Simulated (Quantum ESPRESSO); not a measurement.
# BN (F-43m): phonons against volume, part 2 of 9

Which modes of BN drive its thermal expansion? The starting cell is a computed one from a database.

Quantum ESPRESSO 7.5; DFT PBE, scalar-relativistic, plane waves, GBRV ultrasoft pseudopotentials.

So far. Step 2 (Probe on a coarse mesh): The start is under -0.50 GPa at this level and looks like an insulator or semiconductor on this mesh.

## (3) Relaxation

The vibrations must be taken about the equilibrium of this functional, not about the starting cell, so the structure is relaxed.

relax.in reads:

```
&CONTROL
  calculation   = 'vc-relax'
  prefix        = 'x'
  outdir        = './tmp'
  pseudo_dir    = './pseudo'
  tprnfor       = .true.
  tstress       = .true.
  forc_conv_thr = 2.0d-05
  etot_conv_thr = 1.0d-07
  nstep         = 40
/
&SYSTEM
  ibrav       = 0
  nat         = 2
  ntyp        = 2
  ecutwfc     = 45.0
  ecutrho     = 270.0
  occupations = 'fixed'
  nbnd        = 6
/
&ELECTRONS
  conv_thr         = 1.0d-11
  mixing_beta      = 0.7
  electron_maxstep = 100
/
&IONS
/
&CELL
  press_conv_thr = 0.1
/
ATOMIC_SPECIES
 B      10.8100  B.upf
 N      14.0070  N.upf
CELL_PARAMETERS angstrom
     0.000000000    1.813001000    1.813001000
     1.813001000    0.000000000    1.813001000
     1.813001000    1.813001000    0.000000000
ATOMIC_POSITIONS crystal
 B      0.000000000   0.000000000   0.000000000
 N      0.750000000   0.750000000   0.750000000
K_POINTS automatic
 12 12 12 0 0 0
```

Command:

```sh
$ OMP_NUM_THREADS=1 mpirun -n 8 pw.x -nk 8 -in relax.in > relax.out
```

What it wrote:

```text
[banner, memory and clock lines left out]
Program PWSCF v.7.5

     Message from routine setup:
     using ibrav=0 with symmetry is DISCOURAGED, use correct ibrav instead

     G-vector sticks info

     bravais-lattice index     =            0
     lattice parameter (alat)  =       4.8452  a.u.
     unit-cell volume          =      80.4305 (a.u.)^3
     number of atoms/cell      =            2
     number of atomic types    =            2
     number of electrons       =         8.00
     number of Kohn-Sham states=            6
     kinetic-energy cutoff     =      45.0000  Ry
     charge density cutoff     =     270.0000  Ry
     scf convergence threshold =      1.0E-11
     mixing beta               =       0.7000
     number of iterations used =            8  plain     mixing
     energy convergence thresh.=      1.0E-07
     force convergence thresh. =      2.0E-05
     press convergence thresh. =      1.0E-01
     Exchange-correlation= SLA  PW   PBE  PBE
                           (   1   4   3   4   0   0   0)
     nstep                     =           40

     celldm(1)=   4.845202  celldm(2)=   0.000000  celldm(3)=   0.000000
     celldm(4)=   0.000000  celldm(5)=   0.000000  celldm(6)=   0.000000

     crystal axes: (cart. coord. in units of alat)
               a(1) = (   0.000000   0.707107   0.707107 )
               a(2) = (   0.707107   0.000000   0.707107 )
               a(3) = (   0.707107   0.707107   0.000000 )

     reciprocal axes: (cart. coord. in units 2 pi/alat)
               b(1) = ( -0.707107  0.707107  0.707107 )
               b(2) = (  0.707107 -0.707107  0.707107 )
               b(3) = (  0.707107  0.707107 -0.707107 )

     PseudoPot. # 1 for B  read from file:
     ./pseudo/B.upf
     Pseudo is Ultrasoft + core correction, Zval =  3.0
     Using radial grid of  781 points,  4 beta functions with:
                l(1) =   0
                l(2) =   0
                l(3) =   1
                l(4) =   1
     Q(r) pseudized with  8 coefficients,  rinner =    1.100   1.100   1.100

     PseudoPot. # 2 for N  read from file:
     ./pseudo/N.upf
     Pseudo is Ultrasoft + core correction, Zval =  5.0
     Using radial grid of  729 points,  4 beta functions with:
                l(1) =   0
                l(2) =   0
                l(3) =   1
                l(4) =   1
     Q(r) pseudized with  8 coefficients,  rinner =    0.900   0.900   0.900

     atomic species   valence    mass     pseudopotential
     B                 3.00    10.81000     B ( 1.00)
     N                 5.00    14.00700     N ( 1.00)

     24 Sym. Ops. (no inversion) found

   Cartesian axes

     site n.     atom                  positions (alat units)
         1        B      tau(   1) = (   0.0000000   0.0000000   0.0000000  )
         2        N      tau(   2) = (   1.0606602   1.0606602   1.0606602  )

     number of k points=    72
                       cart. coord. in units 2pi/alat
        k(    1) = (   0.0000000   0.0000000   0.0000000), wk =   0.0011574
        k(    2) = (   0.0589256   0.0589256  -0.0589256), wk =   0.0092593
        k(    3) = (   0.1178511   0.1178511  -0.1178511), wk =   0.0092593
        k(    4) = (   0.1767767   0.1767767  -0.1767767), wk =   0.0092593
        k(    5) = (   0.2357023   0.2357023  -0.2357023), wk =   0.0092593
        k(    6) = (   0.2946278   0.2946278  -0.2946278), wk =   0.0092593
        k(    7) = (  -0.3535534  -0.3535534   0.3535534), wk =   0.0046296
        k(    8) = (   0.1178511   0.0000000  -0.0000000), wk =   0.0069444
        k(    9) = (   0.1767767   0.0589256  -0.0589256), wk =   0.0277778
        k(   10) = (   0.2357023   0.1178511  -0.1178511), wk =   0.0277778
        k(   11) = (   0.2946278   0.1767767  -0.1767767), wk =   0.0277778
        k(   12) = (   0.3535534   0.2357023  -0.2357023), wk =   0.0277778
        k(   13) = (  -0.2946278  -0.4124790   0.4124790), wk =   0.0277778
        k(   14) = (  -0.2357023  -0.3535534   0.3535534), wk =   0.0277778
        k(   15) = (  -0.1767767  -0.2946278   0.2946278), wk =   0.0277778
        k(   16) = (  -0.1178511  -0.2357023   0.2357023), wk =   0.0277778
[...]
Dense  grid:     5985 G-vectors     FFT dimensions: (  25,  25,  25)

     Smooth grid:     3287 G-vectors     FFT dimensions: (  24,  24,  24)

     Initial potential from superposition of free atoms

     starting charge       7.9997, renormalised to       8.0000
     Starting wfcs are    8 randomized atomic wfcs

     per-process dynamical memory:     9.7 Mb

     Self-consistent Calculation

     iteration #  1     ecut=    45.00 Ry     beta= 0.70
     Davidson diagonalization with overlap
     ethr =  1.00E-02,  avg # of iterations =  2.7

     total energy              =     -26.64388723 Ry
     estimated scf accuracy    <       0.21786981 Ry

     iteration #  2     ecut=    45.00 Ry     beta= 0.70
     Davidson diagonalization with overlap
     ethr =  2.72E-03,  avg # of iterations =  2.0

     total energy              =     -26.69797505 Ry
     estimated scf accuracy    <       0.07376762 Ry

     iteration #  3     ecut=    45.00 Ry     beta= 0.70
     Davidson diagonalization with overlap
     ethr =  9.22E-04,  avg # of iterations =  1.9

     total energy              =     -26.70981091 Ry
     estimated scf accuracy    <       0.00108994 Ry

     iteration #  4     ecut=    45.00 Ry     beta= 0.70
     Davidson diagonalization with overlap
     ethr =  1.36E-05,  avg # of iterations =  5.0

     total energy              =     -26.71012466 Ry
     estimated scf accuracy    <       0.00053242 Ry

     iteration #  5     ecut=    45.00 Ry     beta= 0.70
     Davidson diagonalization with overlap
     ethr =  6.66E-06,  avg # of iterations =  2.5

     total energy              =     -26.71027961 Ry
     estimated scf accuracy    <       0.00020845 Ry

     iteration #  6     ecut=    45.00 Ry     beta= 0.70
     Davidson diagonalization with overlap
     ethr =  2.61E-06,  avg # of iterations =  2.0

     total energy              =     -26.71031171 Ry
     estimated scf accuracy    <       0.00000091 Ry

     iteration #  7     ecut=    45.00 Ry     beta= 0.70
     Davidson diagonalization with overlap
     ethr =  1.14E-08,  avg # of iterations =  3.7

     total energy              =     -26.71031323 Ry
     estimated scf accuracy    <       0.00000048 Ry

     iteration #  8     ecut=    45.00 Ry     beta= 0.70
     Davidson diagonalization with overlap
     ethr =  5.99E-09,  avg # of iterations =  1.0

     total energy              =     -26.71031321 Ry
     estimated scf accuracy    <       0.00000011 Ry

[...]
b(1) = ( -0.707430  0.707430  0.707430 )
               b(2) = (  0.707430 -0.707430  0.707430 )
               b(3) = (  0.707430  0.707430 -0.707430 )

     PseudoPot. # 1 for B  read from file:
     ./pseudo/B.upf
     Pseudo is Ultrasoft + core correction, Zval =  3.0
     Using radial grid of  781 points,  4 beta functions with:
                l(1) =   0
                l(2) =   0
                l(3) =   1
                l(4) =   1
     Q(r) pseudized with  8 coefficients,  rinner =    1.100   1.100   1.100

     PseudoPot. # 2 for N  read from file:
     ./pseudo/N.upf
     Pseudo is Ultrasoft + core correction, Zval =  5.0
     Using radial grid of  729 points,  4 beta functions with:
                l(1) =   0
                l(2) =   0
                l(3) =   1
                l(4) =   1
     Q(r) pseudized with  8 coefficients,  rinner =    0.900   0.900   0.900

     atomic species   valence    mass     pseudopotential
     B                 3.00    10.81000     B ( 1.00)
     N                 5.00    14.00700     N ( 1.00)

     24 Sym. Ops. (no inversion) found

   Cartesian axes

     site n.     atom                  positions (alat units)
         1        B      tau(   1) = (  -0.0000000  -0.0000000  -0.0000000  )
         2        N      tau(   2) = (   1.0601750   1.0601750   1.0601750  )

     number of k points=    72
                       cart. coord. in units 2pi/alat
[...]
k(   65) = (  -0.2358101  -0.4716202   0.7074304), wk =   0.0277778
        k(   66) = (  -0.1768576  -0.4126677   0.6484778), wk =   0.0555556
        k(   67) = (  -0.1179051  -0.3537152   0.5895253), wk =   0.0277778
        k(   68) = (  -0.1179051  -0.4716202   0.7074304), wk =   0.0277778
        k(   69) = (  -0.0589525  -0.4126677   0.6484778), wk =   0.0555556
        k(   70) = (  -0.0000000  -0.3537152   0.5895253), wk =   0.0277778
        k(   71) = (  -0.7074304   0.2358101   0.0000000), wk =   0.0138889
        k(   72) = (  -0.7074304   0.3537152  -0.0000000), wk =   0.0069444

     Dense  grid:     5985 G-vectors     FFT dimensions: (  25,  25,  25)

     Smooth grid:     3287 G-vectors     FFT dimensions: (  24,  24,  24)

     Initial potential from superposition of free atoms

     starting charge       7.9997, renormalised to       8.0000
     Starting wfcs are    8 randomized atomic wfcs

     per-process dynamical memory:    10.1 Mb

     Self-consistent Calculation

[...]
total energy              =     -26.71031288 Ry
[...]
iteration #  7     ecut=    45.00 Ry     beta= 0.70
     Davidson diagonalization with overlap
     ethr =  8.05E-09,  avg # of iterations =  3.9

     total energy              =     -26.71031418 Ry
     estimated scf accuracy    <       0.00000043 Ry

     iteration #  8     ecut=    45.00 Ry     beta= 0.70
     Davidson diagonalization with overlap
     ethr =  5.41E-09,  avg # of iterations =  1.0

     total energy              =     -26.71031418 Ry
     estimated scf accuracy    <       0.00000007 Ry

     iteration #  9     ecut=    45.00 Ry     beta= 0.70
     Davidson diagonalization with overlap
     ethr =  8.15E-10,  avg # of iterations =  2.1

     total energy              =     -26.71031419 Ry
     estimated scf accuracy    <          2.1E-09 Ry

     iteration # 10     ecut=    45.00 Ry     beta= 0.70
     Davidson diagonalization with overlap
     ethr =  2.69E-11,  avg # of iterations =  2.4

     total energy              =     -26.71031419 Ry
     estimated scf accuracy    <          9.8E-11 Ry

     iteration # 11     ecut=    45.00 Ry     beta= 0.70
     Davidson diagonalization with overlap
     ethr =  1.22E-12,  avg # of iterations =  2.0

     total energy              =     -26.71031419 Ry
     estimated scf accuracy    <          4.4E-11 Ry

     iteration # 12     ecut=    45.00 Ry     beta= 0.70
     Davidson diagonalization with overlap
     ethr =  5.55E-13,  avg # of iterations =  2.0

     total energy              =     -26.71031419 Ry
     estimated scf accuracy    <          1.7E-13 Ry

     iteration # 13     ecut=    45.00 Ry     beta= 0.70
     Davidson diagonalization with overlap
     ethr =  1.00E-13,  avg # of iterations =  1.2

     total energy              =     -26.71031419 Ry
     estimated scf accuracy    <          3.1E-13 Ry

     iteration # 14     ecut=    45.00 Ry     beta= 0.70
     Davidson diagonalization with overlap
     ethr =  1.00E-13,  avg # of iterations =  1.0

     End of self-consistent calculation

          k = 0.0000 0.0000 0.0000 (   411 PWs)   bands (ev):

[...]
k = 0.4716 0.1179-0.1179 (   412 PWs)   bands (ev):

[...]
k = 0.4716 0.0000-0.0000 (   419 PWs)   bands (ev):

[...]
k = 0.5306 0.0590-0.0590 (   416 PWs)   bands (ev):

[...]
k = 0.5895 0.0000-0.0000 (   424 PWs)   bands (ev):

[...]
k = 0.0000-0.5895 0.5895 (   412 PWs)   bands (ev):

[...]
k = 0.2358 0.1179 0.0000 (   398 PWs)   bands (ev):

[...]
k = 0.2948 0.1769-0.0590 (   408 PWs)   bands (ev):

[...]
k = 0.3537 0.2358-0.1179 (   409 PWs)   bands (ev):

[...]
k = 0.3537 0.1179-0.0000 (   411 PWs)   bands (ev):

[...]
k = 0.4127 0.1769-0.0590 (   410 PWs)   bands (ev):

[...]
k = 0.0000-0.2358 0.3537 (   410 PWs)   bands (ev):

[...]
k = 0.4716 0.1179 0.0000 (   415 PWs)   bands (ev):

[...]
k =-0.0590-0.5306 0.6485 (   413 PWs)   bands (ev):

[...]
k =-0.0000-0.4716 0.5895 (   410 PWs)   bands (ev):

[...]
k =-0.7074 0.1179 0.0000 (   414 PWs)   bands (ev):

[...]
k =-0.2358-0.4716 0.7074 (   407 PWs)   bands (ev):

[...]
k =-0.1769-0.4127 0.6485 (   410 PWs)   bands (ev):

[...]
k =-0.1179-0.3537 0.5895 (   406 PWs)   bands (ev):

[...]
k =-0.1179-0.4716 0.7074 (   404 PWs)   bands (ev):

    -3.8889   3.0479   5.0379   5.8055  19.0620  23.0698

          k =-0.0590-0.4127 0.6485 (   406 PWs)   bands (ev):

    -3.4280   2.9804   4.2077   5.5627  19.9413  23.9883

          k =-0.0000-0.3537 0.5895 (   406 PWs)   bands (ev):

    -3.5708   2.9790   4.0233   6.0385  20.4991  23.4016

          k =-0.7074 0.2358 0.0000 (   418 PWs)   bands (ev):

    -3.3286   2.8967   4.8898   4.9365  18.7950  23.0025

          k =-0.7074 0.3537-0.0000 (   412 PWs)   bands (ev):

    -3.2471   3.4909   4.1289   4.5841  20.6137  24.2755

     highest occupied, lowest unoccupied level (ev):    11.0388   15.5052

!    total energy              =     -26.71031419 Ry
     estimated scf accuracy    <          9.0E-14 Ry

     The total energy is the sum of the following terms:
     one-electron contribution =       4.48187705 Ry
     hartree contribution      =       3.62280502 Ry
     xc contribution           =      -8.54211595 Ry
     ewald contribution        =     -26.27288032 Ry

     convergence has been achieved in  14 iterations

     Forces acting on atoms (cartesian axes, Ry/au):

     atom    1 type  1   force =    -0.00000000   -0.00000000   -0.00000000
     atom    2 type  2   force =     0.00000000    0.00000000    0.00000000

     Total force =     0.000000     Total SCF correction =     0.000000

     Computing stress (Cartesian axis) and pressure

          total   stress  (Ry/bohr**3)                   (kbar)     P=        0.03
   0.00000019  -0.00000000   0.00000000            0.03       -0.00        0.00
  -0.00000000   0.00000019  -0.00000000           -0.00        0.03       -0.00
   0.00000000  -0.00000000   0.00000019            0.00       -0.00        0.03

     XML data file, charge density, pseudopotentials, collected wavefunctions
```

Run time: 5.7 s. Hardware: 8 MPI ranks of Arm Neoverse N1, shared host; 45 s of CPU time.

Little changed from the start: no atom moved by 0.005 Å and no cell edge by 0.1 %.

Numbers from this step:

```
volume per atom   : 5.951 Å³
pressure          : 0.003000 GPa
gap on the k-mesh : 4.466 eV
```

After the last step pw.x solved the final cell once more on a basis chosen for it, which moves the energy without moving the atoms.

(Part 2 of 9 ends here.)

[Logs are printed without paths, hosts, clocks, repeated set-up lines and the standing remarks that a program may print on its own settings, such as how far it seeks lower states.]

[Hosts, paths, dates, database ids (printed as entryN), source tags and the programs' standing remarks are cut or masked in the printed files.]

[A step with changed settings may run another functional than the one named; its input shows which.]

[Of the runs on displaced cells, only some may be shown.]
